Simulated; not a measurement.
```cif
data_zr2co2
_symmetry_space_group_name_H-M 'P 1'
_symmetry_Int_Tables_number 1
_cell_length_a 3.2910
_cell_length_b 3.2910
_cell_length_c 22.6380
_cell_angle_alpha 90.000
_cell_angle_beta 90.000
_cell_angle_gamma 120.000
_cell_volume 212.33
loop_
_atom_site_label
_atom_site_type_symbol
_atom_site_fract_x
_atom_site_fract_y
_atom_site_fract_z
_atom_site_occupancy
O1 O 0.33333 0.66667 0.39756 1
Zr2 Zr 0.66667 0.33333 0.43840 1
C3 C 0.00000 0.00000 0.50000 1
Zr4 Zr 0.33333 0.66667 0.56160 1
O5 O 0.66667 0.33333 0.60244 1
_calc_subject 'Zr2CO2 MXene monolayer in a perpendicular field'
_calc_method 'plane-wave DFT, PBE-D3(BJ), built-in PAW (and 1 further level or step)'
_calc_program 'unnamed code'
_calc_settings_of_one_run 'cutoff 420 eV, 18×18×1 k-mesh, smearing width 0.02585 eV, 1 layers, stack Zr2CO2 MXene monolayer'
_calc_cost '4 runs, 54 s in all on 2 threads of Intel Xeon 6975P-C (Granite Rapids), shared host (the runs of this entry)'
_calc_notes 'The program’s warnings: xc potential rough in thin density. Semilocal functionals give gaps that are too small, and excitons are not included. Spin-orbit coupling is left out. The MXene’s terminations sit over the metal atoms of its far layer; the site over carbon or nitrogen, which some compounds prefer, was not run.'
_calc_gap_without_field '0.950 eV'
_calc_ionisation_energy_upper_face '5.38 eV'
_calc_electron_affinity_upper_face '4.43 eV'
_calc_equivalent_conductor_thickness_atoms_held '5.58 Å'
```

```cif
data_pbo2
_symmetry_space_group_name_H-M 'P 1'
_symmetry_Int_Tables_number 1
_cell_length_a 3.3989
_cell_length_b 3.3989
_cell_length_c 20.1339
_cell_angle_alpha 90.000
_cell_angle_beta 90.000
_cell_angle_gamma 120.000
_cell_volume 201.43
loop_
_atom_site_label
_atom_site_type_symbol
_atom_site_fract_x
_atom_site_fract_y
_atom_site_fract_z
_atom_site_occupancy
O1 O 0.66667 0.33333 0.44701 1
Pb2 Pb 0.00000 0.00000 0.50000 1
O3 O 0.33333 0.66667 0.55299 1
_calc_subject '1T-PbO2 monolayer in a perpendicular field'
_calc_method 'plane-wave DFT, PBE-D3(BJ), built-in PAW (and 1 further level or step)'
_calc_program 'unnamed code'
_calc_settings_of_one_run 'cutoff 420 eV, 18×18×1 k-mesh, smearing width 0.02585 eV, 1 layers, stack 1T-PbO2 monolayer'
_calc_cost '4 runs, 44 s in all on 2 threads of Intel Xeon 6975P-C (Granite Rapids), shared host (the runs of this entry)'
_calc_notes 'The program’s warnings: xc potential rough in thin density. Semilocal functionals give gaps that are too small, and excitons are not included. Spin-orbit coupling is left out, which matters for the bands of elements this heavy.'
_calc_gap_without_field '1.33 eV'
_calc_ionisation_energy_upper_face '8.12 eV'
_calc_electron_affinity_upper_face '6.78 eV'
_calc_equivalent_conductor_thickness_atoms_held '3.18 Å'
```

[Logs are printed without paths, hosts, clocks, repeated set-up lines and the standing remarks that a program may print on its own settings, such as how far it seeks lower states.]

[Hosts, paths, dates, database ids (printed as entryN), source tags and the programs' standing remarks are cut or masked in the printed files.]

[Maps of the electrostatic potential energy from the program leave out the sawtooth potential of an applied field or a dipole correction, so their vacuum need not be flat; planar profiles and work functions include it.]
